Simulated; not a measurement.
## Is SiAgMo in the AlB2 type a stable metal?

Question: is the lattice of SiAgMo in the AlB2 type stable, and if so, what are its coupling constant and resistivity?

Main program and level: unnamed code; DFT PBEsol, scalar-relativistic, plane waves, PAW; PAW set soft_1.

The structure was built from a prototype and need not be the compound's stable phase.

**1. The starting structure**

The structure is hexagonal, space group P-6m2 (No. 187). Conventional cell: a = 3.871 Å, b = 3.871 Å, c = 4.064 Å, α = 90.00°, β = 90.00°, γ = 120.00°. Nearest to Mo lie 6 Ag at 3.02 Å and 6 Si at 3.02 Å. Nearest to Si lie 3 Ag at 2.23 Å and 6 Mo at 3.02 Å. Nearest to Ag lie 3 Si at 2.23 Å and 6 Mo at 3.02 Å. Farther neighbours are not listed.

**2. Relaxing cell and atoms**

The structure is brought to rest under this functional.

Input file input.yaml:

```yaml
crystal:
  lattice:
    - [3.87067, 0.0, 0.0]
    - [-1.93533, 3.3521, 0.0]
    - [0.0, 0.0, 4.0642]
  atoms:
    - { symbol: Mo, position: [0.0, 0.0, 0.0] }
    - { symbol: Si, position: [0.33333333, 0.66666667, 0.5] }
    - { symbol: Ag, position: [0.66666667, 0.33333333, 0.5] }
kpoints:
  mp_grid: { grid: [9, 9, 8] }
hamiltonian:
  xc: pbesol
  pseudopotentials: { kind: paw, paw: { folder: soft_1 }, xc_functional: pbe }
scf:
  occupations: { method: gaussian, width: 0.1 }
output:
  forces: true
  stress: true
  eigenvalues: true
relax:
  adjacent_minimum: "off"
  f_tol: 0.005
  max_steps: 80
  cell: { stress_tol: 0.05 }
```

Command:

```bash
dft run input.yaml --threads 4 --pin off --max-ram 12288MiB --backend cpu --events-out ev --progress --plain --runs-dir out
```

Numbers of over 12 decimals in the logs are rounded to 6 here.

Log:

```text
Engine: dft, x86_64-unknown-linux-gnu
Pseudopotentials: kind: paw
Pseudopotential: Mo, paw, valence charge 14, recommended cutoff 420 eV (normal), soft_1/Mo.paw
Pseudopotential: Si, paw, valence charge 4, recommended cutoff 420 eV (normal), soft_1/Si.paw
Pseudopotential: Ag, paw, valence charge 19, recommended cutoff 420 eV (normal), soft_1/Ag.paw
Functional definition: PBEsol
  exchange = pbesol_x
  correlation = pbesol_c
Crystal: 3 atoms, lattice volume = 52.732 Å³
Basis set: ecut = 420 eV, 1033 PW (Γ), exchange–correlation on 54×54×60 points (8 copies of the dense FFT grid, shifted against one another)
Bands: 23, of which v1, the nominal top of the filled ones, is band 19 counted from 1 (18 counted from 0)
Symmetry: 12 space group operations
Space group: P-6m2 (ITA 187), of the structure as read, at distance tolerance 3.7e-5 Å
k-points: 60 of 648 (time reversal used)
Non-local potential: Mo, projectors of the file, l = 0: 3, l = 1: 2, l = 2: 2, l = 3: 1
Non-local potential: Si, projectors of the file, l = 0: 2, l = 1: 2, l = 2: 1
Non-local potential: Ag, projectors of the file, l = 0: 3, l = 1: 2, l = 2: 2, l = 3: 1
PAW form: soft (Blöchl's): semilocal exchange-correlation on the pseudo side does not see the compensation charge
PAW frozen core: Mo, regenerated for the run's functional, and the local potential with it (the file was generated under x = pbe(κ = 0.804, μ = 0.219515), c = pbe(β = 0.066725))
PAW frozen core: Si, regenerated for the run's functional, and the local potential with it (the file was generated under x = pbe(κ = 0.804, μ = 0.219515), c = pbe(β = 0.066725))
PAW frozen core: Ag, regenerated for the run's functional, and the local potential with it (the file was generated under x = pbe(κ = 0.804, μ = 0.219515), c = pbe(β = 0.066725))
PAW one-centre angular grid: Mo, 590 points (default); XC on 64 Gauss nodes
PAW one-centre angular grid: Si, 110 points (default); XC on 64 Gauss nodes
PAW one-centre angular grid: Ag, 590 points (default); XC on 64 Gauss nodes
Initial density: superposition of atomic densities (chi_scale 0.1, normalization cell, long waves kept (reshape's long-wave potential 0.00 eV rms))
Initial wavefunctions: pseudopotential atomic-orbital guess
Functional: x = pbesol(κ = 0.804, μ = 0.123457), c = pbesol(β = 0.046)
SCF iter   1: F=—  HF=-13041.314318 eV  |F-HF|=—  |Δ(HF+E_count)|=         —  Δρ=1.17e-1  dr2=1.19e1  ethr=3.10e-3  ⟨swp⟩=5.9  Hψ=6207  notcnv=0
preconditioner: auto → Kerker (q_TF=auto, 2.572 Å⁻¹)  [metal: Δε(μ)=0.022 eV  Ē_g=7.281 eV  σ=0.100 eV  W_gap=0.12  n_scr=20 (ndim 8)  ℏωp=23.4 eV  f_vac=0.000  D(μ)=3.60/eV (n_scr^D=28)]
SCF iter   2: F=—  HF=-13038.733009 eV  |F-HF|=—  |Δ(HF+E_count)|=    2.58e0  Δρ=3.45e-2  dr2=7.45e-1  ethr=3.10e-3  ⟨swp⟩=3.0  Hψ=3344  notcnv=0  defer=7
SCF iter   3: F=—  HF=-13038.578279 eV  |F-HF|=—  |Δ(HF+E_count)|=   1.55e-1  Δρ=1.39e-2  dr2=7.44e-2  ethr=2.01e-3  ⟨swp⟩=2.5  Hψ=2102  notcnv=0  defer=5
SCF iter   4: F=—  HF=-13038.573016 eV  |F-HF|=—  |Δ(HF+E_count)|=   5.26e-3  Δρ=4.57e-3  dr2=1.27e-2  ethr=2.01e-4  ⟨swp⟩=2.7  Hψ=2543  notcnv=0
SCF iter   5: F=—  HF=-13038.571050 eV  |F-HF|=—  |Δ(HF+E_count)|=   1.97e-3  Δρ=1.35e-3  dr2=1.24e-3  ethr=3.42e-5  ⟨swp⟩=2.1  Hψ=2291  notcnv=0
SCF iter   6: F=—  HF=-13038.570875 eV  |F-HF|=—  |Δ(HF+E_count)|=   1.76e-4  Δρ=5.06e-4  dr2=2.73e-4  ethr=3.35e-6  ⟨swp⟩=2.1  Hψ=2176  notcnv=0
SCF iter   7: F=—  HF=-13038.570835 eV  |F-HF|=—  |Δ(HF+E_count)|=   3.97e-5  Δρ=1.08e-4  dr2=1.21e-5  ethr=7.38e-7  ⟨swp⟩=1.9  Hψ=1510  notcnv=0
SCF iter   8: F=—  HF=-13038.570844 eV  |F-HF|=—  |Δ(HF+E_count)|=   9.14e-6  Δρ=2.43e-5  dr2=5.73e-7  ethr=3.26e-8  ⟨swp⟩=1.8  Hψ=1617  notcnv=0
SCF iter   9: F=-13038.570844 eV  HF=-13038.570844 eV  |F-HF|=9.00e-9  |Δ(HF+E_count)|=   8.47e-8  Δρ=4.57e-6  dr2=1.33e-8  ethr=2.70e-10  ⟨swp⟩=5.0  Hψ=5452  notcnv=0
SCF 1 converged in 9 iterations: F = -13038.570844 eV  dr2 = 1.33e-8
  greatest PAW one-centre occupation: 1.002 electrons in one spin orbital (limit 2), on the Ag atom at site 2 (counted from 0), in its partial waves of l = 0
relax step   1: F+E_penalty+E_count = -13038.57084397 eV  Δ(F+E_penalty+E_count) = +0.000e0 eV  max|allowed force component| = 2.282e-16 eV/Å  Δτ_max = 0.0000 Å  P = -7.126 GPa  Ω = 52.732 Å³  (9 SCF iters, dr2 threshold 1.00e-7 eV, accepted)
Crystal: 3 atoms, lattice volume = 50.633 Å³
Basis set: ecut = 420 eV, 997 PW (Γ), exchange–correlation on 54×54×60 points (8 copies of the dense FFT grid, shifted against one another)
Initial density: handed on by an earlier stage of this run
Initial wavefunctions: those handed on with the density
iter 1 solved again at ethr=3.00e-5 eV; its pass at ethr=3.10e-3 eV (dr2=1.11e-2 eV) is discarded
SCF iter   1: F=—  HF=-13039.003959 eV  |F-HF|=—  |Δ(HF+E_count)|=         —  Δρ=5.36e-3  dr2=1.02e-2  ethr=3.00e-5  ⟨swp⟩=2.1  Hψ=7949  notcnv=0
preconditioner: auto → Kerker (q_TF=auto, 2.589 Å⁻¹)  [metal: Δε(μ)=0.011 eV  Ē_g=7.135 eV  σ=0.100 eV  W_gap=0.06  n_scr=20 (ndim 8)  ℏωp=23.9 eV  f_vac=0.000  D(μ)=2.96/eV (n_scr^D=28)]
SCF iter   2: F=—  HF=-13039.002363 eV  |F-HF|=—  |Δ(HF+E_count)|=   1.60e-3  Δρ=2.95e-3  dr2=2.85e-3  ethr=2.74e-5  ⟨swp⟩=1.0  Hψ=1380  notcnv=0
SCF iter   3: F=—  HF=-13039.001919 eV  |F-HF|=—  |Δ(HF+E_count)|=   4.44e-4  Δρ=5.76e-4  dr2=1.53e-4  ethr=7.69e-6  ⟨swp⟩=1.6  Hψ=1671  notcnv=0
SCF iter   4: F=—  HF=-13039.001895 eV  |F-HF|=—  |Δ(HF+E_count)|=   2.38e-5  Δρ=1.55e-4  dr2=7.86e-6  ethr=4.13e-7  ⟨swp⟩=2.4  Hψ=2120  notcnv=0
SCF iter   5: F=—  HF=-13039.001894 eV  |F-HF|=—  |Δ(HF+E_count)|=   8.44e-7  Δρ=4.02e-5  dr2=6.41e-7  ethr=2.12e-8  ⟨swp⟩=2.0  Hψ=2295  notcnv=0
SCF iter   6: F=-13039.001894 eV  HF=-13039.001894 eV  |F-HF|=4.14e-8  |Δ(HF+E_count)|=   6.61e-8  Δρ=1.02e-5  dr2=7.49e-8  ethr=8.11e-10  ⟨swp⟩=4.1  Hψ=4584  notcnv=0
SCF 2 converged in 6 iterations: F = -13039.001894 eV  dr2 = 7.49e-8
relax step   2: F+E_penalty+E_count = -13039.00189425 eV  Δ(F+E_penalty+E_count) = -4.311e-1 eV  max|allowed force component| = 1.665e-16 eV/Å  Δτ_max = 0.0000 Å  P = -4.704 GPa  Ω = 50.633 Å³  energy of the carried Pulay correction = +4.039e-4 eV  (6 SCF iters, dr2 threshold 3.00e-7 eV, accepted)
Crystal: 3 atoms, lattice volume = 49.205 Å³
Basis set: ecut = 420 eV, 961 PW (Γ), exchange–correlation on 54×54×60 points (8 copies of the dense FFT grid, shifted against one another)
iter 1 solved again at ethr=1.74e-5 eV; its pass at ethr=3.10e-3 eV (dr2=6.45e-3 eV) is discarded
[...]
relax step   7: F+E_penalty+E_count = -13040.57360752 eV  Δ(F+E_penalty+E_count) = -3.316e-1 eV  max|allowed force component| = 5.782e-17 eV/Å  Δτ_max = 0.0000 Å  P = -0.550 GPa  Ω = 44.543 Å³  energy of the carried Pulay correction = +1.349e-3 eV  (6 SCF iters, dr2 threshold 3.00e-7 eV, accepted)
relax step   8: F+E_penalty+E_count = -13040.64167116 eV  Δ(F+E_penalty+E_count) = -6.806e-2 eV  max|allowed force component| = 1.326e-16 eV/Å  Δτ_max = 0.0000 Å  P = +6.938 GPa  Ω = 42.814 Å³  energy of the carried Pulay correction = +1.734e-3 eV  (6 SCF iters, dr2 threshold 3.00e-7 eV, accepted)
relax step   9: F+E_penalty+E_count = -13040.67494564 eV  Δ(F+E_penalty+E_count) = -3.327e-2 eV  max|allowed force component| = 1.789e-16 eV/Å  Δτ_max = 0.0000 Å  P = -0.718 GPa  Ω = 44.355 Å³  energy of the carried Pulay correction = +1.265e-3 eV  (6 SCF iters, dr2 threshold 3.00e-7 eV, accepted)
relax step  10: F+E_penalty+E_count = -13040.67709064 eV  Δ(F+E_penalty+E_count) = -2.145e-3 eV  max|allowed force component| = 6.476e-17 eV/Å  Δτ_max = 0.0000 Å  P = +0.193 GPa  Ω = 44.150 Å³  energy of the carried Pulay correction = +1.344e-3 eV  (6 SCF iters, dr2 threshold 3.00e-7 eV, accepted)
relax step  11: F+E_penalty+E_count = -13040.67710313 eV  Δ(F+E_penalty+E_count) = -1.249e-5 eV  max|allowed force component| = 1.203e-16 eV/Å  Δτ_max = 0.0000 Å  P = -0.004 GPa  Ω = 44.194 Å³  energy of the carried Pulay correction = +1.330e-3 eV  (6 SCF iters, dr2 threshold 1.09e-7 eV, accepted)
relax step  12: F+E_penalty+E_count = -13040.67987299 eV  Δ(F+E_penalty+E_count) = -2.770e-3 eV  max|allowed force component| = 6.785e-17 eV/Å  Δτ_max = 0.0000 Å  P = +0.138 GPa  Ω = 44.194 Å³  stress off target by 2.12e-1 GPa  SCF on the basis re-selected at this cell (its energy is not comparable with the rows above)  (6 SCF iters)
relax step  13: F+E_penalty+E_count = -13040.67989491 eV  Δ(F+E_penalty+E_count) = -2.193e-5 eV  max|allowed force component| = 1.573e-16 eV/Å  Δτ_max = 0.0000 Å  P = +0.005 GPa  Ω = 44.224 Å³  energy of the carried Pulay correction = -9.698e-6 eV  (6 SCF iters, dr2 threshold 1.12e-7 eV, accepted)
iter 1 solved again at ethr=1.02e-7 eV; its pass at ethr=3.10e-3 eV (dr2=3.76e-5 eV) is discarded
SCF iter   1: F=—  HF=-13040.679897 eV  |F-HF|=—  |Δ(HF+E_count)|=         —  Δρ=1.99e-6  dr2=4.76e-10  ethr=1.02e-7  ⟨swp⟩=3.0  Hψ=9428  notcnv=0
eigensolver tolerance schedule: the retry pair's looser diagonalisation over-reported the residual by 78952.40 of it (diagonalisation noise at an unbounded share of the residual, at the tolerance the schedule requests for it); recorded, not acted on — ethr = c·dr2/N_el stays at c = 1.0e-1
preconditioner: auto → none  [metal: Δε(μ)=0.029 eV  Ē_g=7.550 eV  σ=0.100 eV  W_gap=0.16  n_scr=8 (ndim 8)  ℏωp=25.6 eV  f_vac=0.000  D(μ)=2.32/eV (n_scr^D=26)]
SCF iter   2: F=—  HF=-13040.679907 eV  |F-HF|=—  |Δ(HF+E_count)|=   9.83e-6  Δρ=8.96e-7  dr2=1.63e-10  ethr=1.29e-12  ⟨swp⟩=3.1  Hψ=3267  notcnv=0
SCF iter   3: F=—  HF=-13040.679907 eV  |F-HF|=—  |Δ(HF+E_count)|=  1.82e-11  Δρ=5.04e-7  dr2=3.55e-11  ethr=1.00e-12  ⟨swp⟩=1.0  Hψ=1380  notcnv=0
iter 4 did not close the SCF: its close was put off for the readings that it lacked (scf_convergence_deferred on its scf_iter line)
SCF iter   4: F=-13040.679907 eV  HF=-13040.679907 eV  |F-HF|=7.28e-12  |Δ(HF+E_count)|=  2.18e-11  Δρ=6.88e-8  dr2=1.63e-12  ethr=1.00e-12  ⟨swp⟩=1.0  Hψ=1380  notcnv=0
iter 5 did not close the SCF: its close was put off for the readings that it lacked (scf_convergence_deferred on its scf_iter line)
SCF iter   5: F=-13040.679907 eV  HF=-13040.679907 eV  |F-HF|=3.64e-12  |Δ(HF+E_count)|=    0.00e0  Δρ=1.91e-8  dr2=1.14e-13  ethr=1.00e-12  ⟨swp⟩=1.0  Hψ=1380  notcnv=0
iter 6 did not close the SCF: its close was put off for the readings that it lacked (scf_convergence_deferred on its scf_iter line)
SCF iter   6: F=-13040.679907 eV  HF=-13040.679907 eV  |F-HF|=3.64e-12  |Δ(HF+E_count)|=  7.28e-12  Δρ=7.23e-9  dr2=2.19e-14  ethr=1.00e-12  ⟨swp⟩=1.0  Hψ=1380  notcnv=0
iter 7 did not close the SCF: its close was put off for the readings that it lacked (scf_convergence_deferred on its scf_iter line)
SCF iter   7: F=-13040.679907 eV  HF=-13040.679907 eV  |F-HF|=0.00e0  |Δ(HF+E_count)|=  3.64e-12  Δρ=2.67e-9  dr2=2.48e-15  ethr=1.00e-12  ⟨swp⟩=1.0  Hψ=1380  notcnv=0
SCF iter   8: F=-13040.679907 eV  HF=-13040.679907 eV  |F-HF|=3.64e-12  |Δ(HF+E_count)|=  3.64e-12  Δρ=3.68e-10  dr2=2.90e-17  ethr=1.00e-12  ⟨swp⟩=2.0  Hψ=3403  notcnv=0
SCF 14 converged in 8 iterations: F = -13040.679907 eV  dr2 = 2.90e-17
relax step  14: F+E_penalty+E_count = -13040.67990690 eV  Δ(F+E_penalty+E_count) = -1.199e-5 eV  max|allowed force component| = 1.727e-16 eV/Å  Δτ_max = 0.0000 Å  P = +0.004 GPa  Ω = 44.224 Å³  stress off target by 7.40e-3 GPa  SCF on the basis re-selected at this cell (its energy is not comparable with the rows above)  (8 SCF iters)
basis re-selected at this cell: Δ(F+E_penalty+E_count) = -1.199e-5 eV, ΔP = -0.000 GPa vs the last step (what re-selecting the basis moved, of the pressure what is left beyond the Pulay correction that the steps carried, after the strain that the cell walked since its last selection, with what the two solves' SCF thresholds leave and, on support functions, any second-order correction that the steps lacked; it is no m [...]
SCF converged after 8 iterations
Free energy (F): -13040.679907 eV
Harris-Foulkes:  -13040.679907 eV  (|F-HF|=3.64e-12)
Internal energy: -13040.668330 eV  (E = F + TS)
E sigma→0 (E₀):  -13040.674118 eV
Entropy (-TS):   -0.011577 eV (-3.859 meV/atom)
Fermi energy:    17.938903 eV
--- Per-component energies (eV) ---
  E_band       = -294.305774
  E_kinetic    = 932.240413
  E_local      = -3502.432468  (includes V_loc(G=0)·N_el)
  E_nonlocal   = 206.837619
  E_hartree    = 1599.323970
  E_xc         = -391.166410
  E_vxc        = -470.660545  (∫ρ·V_xc dr)
  E_paw        = -7538.002329  (= ΣΔE_a)
  E_vpaw       = -658.939184  (= ΣTr[D̂ρ^β])
  E_aug_tail   = 0.000452  (compensation charges beyond the density's cutoff)
  E_ewald      = -4348.033177
  E_core_change = 0.563601  (= ΣΔE_core)
  E_smearing   = -0.011577  (= −TS)
  E_closure    = 0.000000  (closes the sum)
  Σ components = -13040.679907   (vs F -13040.679907, Δ=0.00e0)
--- Forces (eV/Å), atoms counted from 1 ---
  atom   1  Mo     0.00000000     0.00000000     0.00000000
  atom   2  Si     0.00000000    -0.00000000     0.00000000
  atom   3  Ag     0.00000000     0.00000000     0.00000000
  max |Σ_I F_I| component: 4.81e-16 eV/Å
--- Stress (GPa, compression-positive) ---
        0.007402      -0.000000      -0.000000
       -0.000000       0.007402      -0.000000
       -0.000000      -0.000000      -0.001435
  P = ⅓ Tr σ = 0.0045 GPa (0.045 kbar)
--- Band table (eV; the first three rows and the last of 60) ---
  k-point 0: bands = [... 15 lower, 14.6134, 14.7466, 18.3569, 19.5846, 19.5846, 20.7311, 20.7311, 22.9796]
  k-point 1: bands = [... 15 lower, 15.0644, 15.3278, 18.4432, 18.4432, 18.5520, 21.9731, 21.9731, 22.1208]
  k-point 2: bands = [... 15 lower, 15.9597, 16.4058, 17.2522, 17.2522, 19.1293, 19.8455, 22.1204, 22.1204]
  k-point 59: bands = [... 15 lower, 15.3729, 16.4306, 16.5390, 19.1103, 19.2226, 19.2973, 19.8327, 21.5974]
--- Relaxed structure (12 steps of the walk, 12 accepted, 2 SCFs on fresh bases) ---
  F+E_penalty+E_count = -13040.67990690 eV   max|allowed force component| = 1.727e-16 eV/Å   (the final SCF, on the basis selected at the relaxed cell)
  cell:  # Å, volume = 44.2236 Å³
    - [4.324573, -3.225272433250039e-6, 0]
    - [-2.162284, 3.745192, -1.308125393212573e-17]
    - [0, -1.586015358731154e-17, 2.730469]
  atoms:
    - { symbol: Mo, position: [0, 0, 0] }
    - { symbol: Si, position: [0.333333, 0.666667, 0.500000] }
    - { symbol: Ag, position: [0.666667, 0.333333, 0.500000] }
```

It took 21 s on 4 threads of AMD EPYC 7R43, shared host; peak memory 0.52 GiB; 78 s of CPU time.

The steps of the relaxation:

| step | energy less that of the first step (eV) | largest force component (eV/Å) | pressure (GPa) | volume (Å³) |
| --- | --- | --- | --- | --- |
| 1 | 0.0000 | 0.0000 | -7.13 | 52.73 |
| 2 | -0.4311 | 0.0000 | -4.70 | 50.63 |
| 3 | -0.8347 | 0.0000 | -3.96 | 49.20 |
| 4 | -1.1581 | 0.0000 | -1.19 | 47.40 |
| 5 | -1.4535 | 0.0000 | -1.44 | 46.43 |
| 6 | -1.6711 | 0.0000 | 2.45 | 44.72 |
| 7 | -2.0028 | 0.0000 | -0.55 | 44.54 |
| 8 | -2.0708 | 0.0000 | 6.94 | 42.81 |
| 9 | -2.1041 | 0.0000 | -0.72 | 44.36 |
| 10 | -2.1062 | 0.0000 | 0.19 | 44.15 |
| 11 | -2.1063 | 0.0000 | 0.00 | 44.19 |
| 12* | -2.1090 | 0.0000 | 0.14 | 44.19 |
| 13 | -2.1091 | 0.0000 | 0.00 | 44.22 |
| 14* | -2.1091 | 0.0000 | 0.00 | 44.22 |

Relaxation steps marked * repeat the geometry before them on a plane-wave basis chosen anew for their cell, so energy and pressure can jump there.

Forces are held to the 12 operations that the run works with; a distortion that breaks them can't arise in this run.

| cell as run | before | after | change |
| --- | --- | --- | --- |
| a (Å) | 3.871 | 4.325 | +11.7 % |
| b (Å) | 3.871 | 4.325 | +11.7 % |
| c (Å) | 4.064 | 2.730 | -32.8 % |
| volume (Å³/atom) | 17.58 | 14.74 | -16.1 % |

Final coordinates:

```
Mo Si Ag
1.0
     4.32457    0.00000    0.00000
    -2.16228    3.74519    0.00000
     0.00000    0.00000    2.73047
Mo Si Ag
1 1 1
Direct
  0.00000 0.00000 0.00000
  0.33333 0.66667 0.50000
  0.66667 0.33333 0.50000
```

This step gave:

- pressure: 0.004456 GPa
- volume per atom: 14.74 Å³/atom
- metallic on mesh: yes
- gap on the k-mesh: 0 eV

The largest force is now zero by symmetry and the largest stress component 0.0074 GPa.

**3. Relaxing cell and atoms**

The relaxation is repeated from the new cell as a check.

input.yaml, the sections that differ from step 2:

```yaml
crystal:
  lattice:
    - [4.3245733539, -3.2253e-06, 0.0]
    - [-2.1622838838, 3.7451919977, 0.0]
    - [0.0, 0.0, 2.7304694897]
  atoms:
    - { symbol: Mo, position: [0.0, 0.0, 0.0] }
    - { symbol: Si, position: [0.3333333333, 0.6666666667, 0.5] }
    - { symbol: Ag, position: [0.6666666667, 0.3333333333, 0.5] }
kpoints:
  mp_grid: { grid: [9, 9, 10] }
# hamiltonian, scf, output, relax: as in step 2
```

Log:

```text
[the first part of the log is left out]
  E_paw        = -7538.019288  (= ΣΔE_a)
  E_vpaw       = -658.968539  (= ΣTr[D̂ρ^β])
  E_aug_tail   = 0.000452  (compensation charges beyond the density's cutoff)
  E_ewald      = -4348.098303
  E_core_change = 0.563601  (= ΣΔE_core)
  E_smearing   = -0.011547  (= −TS)
  E_closure    = 0.000000  (closes the sum)
  Σ components = -13040.682892   (vs F -13040.682892, Δ=0.00e0)
[...]
--- Stress (GPa, compression-positive) ---
       -0.014578      -0.000000       0.000000
       -0.000000      -0.014578      -0.000000
        0.000000      -0.000000      -0.002946
  P = ⅓ Tr σ = -0.0107 GPa (-0.107 kbar)
--- Band table (eV; the first three rows and the last of 72) ---
[...]
--- Relaxed structure (3 steps of the walk, 3 accepted, 1 SCFs on fresh bases) ---
[...]
cell:  # Å, volume = 44.2163 Å³
    - [4.325251, -3.2257814103694925e-6, 0.0]
    - [-2.162623, 3.745779, 0.0]
    - [0.0, 0.0, 2.729162]
  atoms:
    - { symbol: Mo, position: [0, 0, 0.0] }
    - { symbol: Si, position: [0.333333, 0.666667, 0.5] }
    - { symbol: Ag, position: [0.666667, 0.333333, 0.5] }
```

Run time: 6.8 s. Hardware: 4 threads; peak memory 0.5 GiB; 25 s of CPU time.

Little changed from the start: no atom moved by 0.005 Å and no cell edge by 0.1 %.

This step gave:

| Property | Result |
| --- | --- |
| pressure | -0.01070 GPa |

The largest force is now zero by symmetry and the largest stress component 0.015 GPa.

**4. Relaxing tightly for phonons**

No force is left; the cell is relaxed once more with another smearing and tight thresholds.

input.yaml, the sections that differ from step 3:

```yaml
crystal:
  lattice:
    - [4.3252511556, -3.2258e-06, 0.0]
    - [-2.1626227842, 3.7457789914, 0.0]
    - [0.0, 0.0, 2.7291619584]
  atoms:
    - { symbol: Mo, position: [0.0, 0.0, 0.0] }
    - { symbol: Si, position: [0.3333333333, 0.6666666667, 0.5] }
    - { symbol: Ag, position: [0.6666666667, 0.3333333333, 0.5] }
kpoints:
  mp_grid: { grid: [9, 9, 9] }
scf:
  occupations: { method: methfessel_paxton, width: 0.2 }
relax:
  adjacent_minimum: "off"
  f_tol: 0.001
  max_steps: 60
  cell: { stress_tol: 0.01 }
# hamiltonian, output: as in step 3
```

Log:

```text
[the first part of the log is left out]
  E_paw        = -7538.017526  (= ΣΔE_a)
  E_vpaw       = -658.967316  (= ΣTr[D̂ρ^β])
  E_aug_tail   = 0.000456  (compensation charges beyond the density's cutoff)
  E_ewald      = -4348.118771
  E_core_change = 0.563601  (= ΣΔE_core)
  E_smearing   = -0.001878  (= −TS)
  E_closure    = -0.000000  (closes the sum)
  Σ components = -13040.684357   (vs F -13040.684357, Δ=0.00e0)
[...]
--- Stress (GPa, compression-positive) ---
       -0.000467       0.000000       0.000000
        0.000000      -0.000467      -0.000000
        0.000000      -0.000000       0.000974
  P = ⅓ Tr σ = 0.0000 GPa (0.000 kbar)
--- Band table (eV; the first three rows and the last of 60) ---
[...]
--- Relaxed structure (4 steps of the walk, 4 accepted, 1 SCFs on fresh bases) ---
[...]
cell:  # Å, volume = 44.2042 Å³
    - [4.326815, -3.2269520208722485e-6, 0]
    - [-2.163405, 3.747133, 0]
    - [0, 0, 2.726445]
  atoms:
    - { symbol: Mo, position: [0, 0, 0] }
    - { symbol: Si, position: [0.333333, 0.666667, 0.5] }
    - { symbol: Ag, position: [0.666667, 0.333333, 0.5] }
```

Run time: 6 s. Hardware: 4 threads; peak memory 0.48 GiB.

Little changed from the start: no atom moved by 0.005 Å and no cell edge by 0.1 %.

Numbers from this step:

```yaml
pressure: 1.35e-5 GPa
volume_per_atom: 14.73 Å³/atom
```

The largest force is now zero by symmetry and the largest stress component 9.7e-4 GPa, small enough for phonons.

(Part 1 of 3 ends here.)

[Logs are printed without paths, hosts, clocks, repeated set-up lines and the standing remarks that a program may print on its own settings, such as how far it seeks lower states.]

[Hosts, paths, dates, database ids (printed as entryN), source tags and the programs' standing remarks are cut or masked in the printed files.]
